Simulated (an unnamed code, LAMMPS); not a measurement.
# Liquid Zn38Se23S15 at 1870 K (76 atoms): cheaper and dearer calculations compared, part 2 of 2

One fixed geometry of liquid Zn38Se23S15 at 1870 K (76 atoms) is solved on a ladder of settings. A setting counts as converged where the r.m.s. difference of forces stays under 1 % of the r.m.s. force.

unnamed code; Kohn-Sham DFT, PBE, PAW (set soft_2), plane waves.

The cell: 38 Zn, 23 Se and 15 S. The starting topology of bonds comes from the classical model. Sampling is at Γ alone, for a cell whose shortest periodic width is 12 Å.

So far. Step 9 (JTH PAW set (1080 eV)): Forces differ from the reference by 4.7 meV/Å r.m.s., 0.70 % of their size; the pressure by -0.038 GPa. It took 2.8 min and 20 cycles; the reference's time can't be set against it, since the two runs asked for unlike analyses. Step 10 (A run with a doubtful setting): The fault in the input: a threshold that can't be met (scf.convergence.dr2_threshold = -1e-06). The fix is to take out scf.convergence.dr2_threshold.

## Step 13: Local order

These statistics describe the geometry on which the runs were made.

Density 4.69 g/cm³, 22.30 Å³ an atom.

g(r), total and by pair (bins of 0.2 Å):

| r (Å) | total | Zn-Zn | Zn-Se | Zn-S | Se-Se | Se-S | S-S |
| --- | --- | --- | --- | --- | --- | --- | --- |
| 2.10 | 0.10 | 0.00 | 0.16 | 0.25 | 0.00 | 0.00 | 0.00 |
| 2.30 | 0.82 | 0.00 | 0.69 | 3.08 | 0.00 | 0.00 | 0.00 |
| 2.50 | 2.24 | 0.14 | 3.88 | 4.84 | 0.00 | 0.59 | 0.00 |
| 2.70 | 1.22 | 0.00 | 2.21 | 2.64 | 0.00 | 0.27 | 0.00 |
| 2.90 | 1.12 | 1.02 | 1.65 | 0.87 | 0.00 | 1.65 | 0.00 |
| 3.10 | 0.80 | 1.65 | 0.89 | 0.25 | 0.79 | 0.00 | 0.00 |
| 3.30 | 0.95 | 1.71 | 0.42 | 0.33 | 1.83 | 1.05 | 1.11 |
| 3.50 | 0.78 | 1.15 | 0.37 | 0.38 | 1.26 | 1.10 | 1.49 |
| 3.70 | 1.28 | 1.35 | 0.96 | 0.76 | 1.48 | 1.85 | 3.95 |
| 3.90 | 1.18 | 1.64 | 0.71 | 0.55 | 1.82 | 1.83 | 1.55 |
| 4.10 | 1.14 | 1.32 | 0.96 | 0.56 | 1.21 | 1.98 | 1.44 |
| 4.30 | 1.14 | 1.21 | 1.17 | 0.90 | 1.10 | 0.96 | 2.30 |
| 4.50 | 0.99 | 0.92 | 0.77 | 0.99 | 1.89 | 1.26 | 0.29 |
| 4.70 | 1.00 | 0.89 | 0.91 | 1.08 | 1.05 | 1.33 | 0.80 |
| 4.90 | 0.96 | 0.70 | 1.10 | 1.45 | 0.54 | 0.64 | 1.01 |
| 5.10 | 0.76 | 0.54 | 1.01 | 0.77 | 0.88 | 0.37 | 1.14 |
| 5.30 | 0.89 | 0.87 | 0.95 | 1.25 | 0.37 | 0.63 | 0.66 |
| 5.50 | 0.97 | 0.83 | 1.27 | 1.01 | 0.76 | 0.84 | 0.20 |
| 5.70 | 0.84 | 0.61 | 0.97 | 1.23 | 0.55 | 0.84 | 0.00 |
| 5.90 | 1.12 | 1.12 | 1.06 | 1.36 | 1.10 | 0.84 | 1.21 |

Bonds by pair of elements; cutoffs follow the first minimum of g(r), held within bounds set by covalent radii, and pairs that aren't listed don't count as bonded:

| pair A-B | cutoff (Å) | bonds | mean length (Å) | spread (Å) | shortest (Å) | B about A | A about B |
| --- | --- | --- | --- | --- | --- | --- | --- |
| Zn-Se | 3.22 | 89 | 2.71 | 0.228 | 2.18 | 2.34 | 3.87 |
| Zn-S | 3.02 | 62 | 2.52 | 0.181 | 2.17 | 1.63 | 4.13 |

How many atoms have how many bonded neighbours:

| element | mean | 1 | 2 | 3 | 4 | 5 | 6 |
| --- | --- | --- | --- | --- | --- | --- | --- |
| S | 4.13 | 0 | 1 | 2 | 6 | 6 | 0 |
| Se | 3.87 | 1 | 2 | 4 | 9 | 6 | 1 |
| Zn | 3.97 | 0 | 0 | 7 | 25 | 6 | 0 |

Bond angles (no mean is given where the spread exceeds 20°):

| angle | count | mean (°) | spread (°) |
| --- | --- | --- | --- |
| Zn-Se-Zn | 143 | - | - |
| S-Zn-Se | 105 | - | - |
| Zn-S-Zn | 103 | - | - |
| Se-Zn-Se | 85 | - | - |
| S-Zn-S | 41 | 106 | 17 |

Bond length by coordination (bonds to H left out):

| element | coordination | atoms | mean bond length (Å) |
| --- | --- | --- | --- |
| S | 2 | 1 | 2.60 |
| S | 3 | 2 | 2.38 |
| S | 4 | 6 | 2.54 |
| S | 5 | 6 | 2.54 |
| Se | 1 | 1 | 2.55 |
| Se | 2 | 2 | 2.63 |
| Se | 3 | 4 | 2.73 |
| Se | 4 | 9 | 2.66 |
| Se | 5 | 6 | 2.73 |
| Se | 6 | 1 | 2.89 |
| Zn | 3 | 7 | 2.62 |
| Zn | 4 | 25 | 2.6 |
| Zn | 5 | 6 | 2.75 |

Rings of the network by King's shortest-path rule, up to 12 atoms, one path for each pair of neighbours; H, halogens, alkali and alkaline-earth atoms are left out, and the last column divides by all other atoms, bonded or not:

| ring size (atoms) | rings | per network atom |
| --- | --- | --- |
| 4 | 31 | 0.408 |
| 6 | 108 | 1.42 |
| 8 | 45 | 0.592 |
| 10 | 4 | 0.053 |

For some of the pairs, g(r) has its first main peak near 2.6 Å (Zn-Se), 2.4 Å (Zn-S) and 3.7 Å (S-S). Counting bonds as in the table, 40 % of S atoms have 4 and as many 5, 39 % of Se atoms have 4 and 66 % of Zn atoms have 4 bonded neighbours. Rings of 6 atoms are the most common (57 % of those counted); sizes run from 4 to 10.

A closer look about Se41, which has 2 bonded neighbours where the commonest count for Se is 4: 9 atoms, nearest first, numbered in the order of the input, with positions taken from that point.

| atom | x | y | z | distance (Å) | bonds | intrinsic-atomic-orbital charge (e) | Fx | Fy | Fz (eV/Å) |
| --- | --- | --- | --- | --- | --- | --- | --- | --- | --- |
| Se41 | 0.00 | 0.00 | 0.00 | 0.00 | 2 | -0.99 | -0.26 | 2.17 | -0.77 |
| Zn21 | -1.18 | 2.14 | 0.83 | 2.58 | 4 | 1.10 | 0.31 | -0.87 | -0.28 |
| Zn37 | 1.06 | 1.61 | -1.95 | 2.74 | 5 | 1.14 | -1.30 | -0.64 | 0.12 |
| S76 | 2.15 | -1.98 | -0.15 | 2.93 | 4 | -1.16 | 0.51 | -0.26 | -0.63 |
| S66 | -0.17 | -2.41 | 2.17 | 3.24 | 4 | -1.01 | -0.11 | -1.66 | -0.29 |
| Zn33 | -2.07 | 0.15 | -2.51 | 3.25 | 5 | 1.10 | -0.20 | -0.10 | 0.65 |
| S68 | -3.01 | -1.31 | -0.55 | 3.33 | 4 | -1.15 | -0.83 | 0.02 | 0.04 |
| Se42 | 1.15 | -0.30 | 3.14 | 3.36 | 4 | -0.89 | 1.11 | 0.84 | 0.49 |
| S74 | 0.04 | -0.49 | -3.35 | 3.38 | 4 | -1.02 | 0.19 | -0.87 | -0.35 |

The column of bonds counts only the pairs Zn-Se within 3.22 Å, Zn-S within 3.02 Å; other neighbours, such as metal atoms beside each other in a compound, aren't counted, and periodic images can show an atom twice.

## Step 14: Results

* free energy per atom: -3492.8100 eV/atom
* pressure: -1.646 GPa
* r.m.s. force component: 0.6652 eV/Å
* wall time of the 7 DFT runs: 28 min

In words: No finished run tests a higher cutoff or a denser k-mesh on its own, so convergence there is open, and in a cell without a clear gap sampling can be the largest error. Of the numerical variants, support functions high (0.057 %) and cutoff 350 eV (0.36 %) stay within 1 % of the reference; cutoff 200 eV (13 %) lies over 1 %. Among the changes of functional, dispersion, potentials or spin set against this reference, functional LDA moves the forces most, by 103 meV/Å r.m.s. (15 %). At 76 atoms the run with support functions high takes roughly 21 times the time of plane waves (whose run also made extra analyses, so the like-for-like ratio is larger), in 30 SCF cycles against 16. Differences between support functions and plane waves include what basis error the plane-wave run still has.

2 levels are partly filled, by over 2 % (at Γ alone): no clear gap opens at this level. Counting bonds as in the table, 40 % of S atoms have 4 and as many 5, 39 % of Se atoms have 4 and 66 % of Zn atoms have 4 bonded neighbours.

Caveats: The force components of 0.67 eV/Å r.m.s. hold both thermal displacement and the mismatch between the potential that made the cell and DFT. The pressure of -1.6 GPa is that of one thermal frame, in which the classical model's bond lengths enter as well as the volume, without the kinetic term.

Measured cost of this study's runs, whether or not they are used above (Zn38Se23S15, 76 atoms), on shared hosts:

| program | run | level | k-mesh | cutoff | hardware | wall time |
| --- | --- | --- | --- | --- | --- | --- |
| unnamed code | SCF and DOS | PBE | 1×1×1 | 420 eV | 4 threads of Arm Neoverse V1 | 63 s |
| unnamed code | SCF and DOS (altered settings) | PBE | 1×1×1 | 200 eV | 4 threads of Arm Neoverse V1 | 27 s |
| unnamed code | SCF and DOS | LDA | 1×1×1 | 420 eV | 4 threads of Arm Neoverse V1 | 54 s |
| unnamed code | SCF and DOS | PBEsol | 1×1×1 | 420 eV | 4 threads of Arm Neoverse V1 | 56 s |
| unnamed code | SCF and DOS | PBE | 1×1×1 | 350 eV | 4 threads of Arm Neoverse V1 | 45 s |
| unnamed code | SCF and DOS | PBE, high-accuracy support functions | 1×1×1 | 420 eV | 4 threads of Arm Neoverse V1 | 21 min |
| unnamed code | SCF and DOS | PBE | 1×1×1 | 1080 eV | 4 threads of Arm Neoverse V1 | 2.8 min |

[Hosts, paths, dates, database ids (printed as entryN), source tags and the programs' standing remarks are cut or masked in the printed files.]
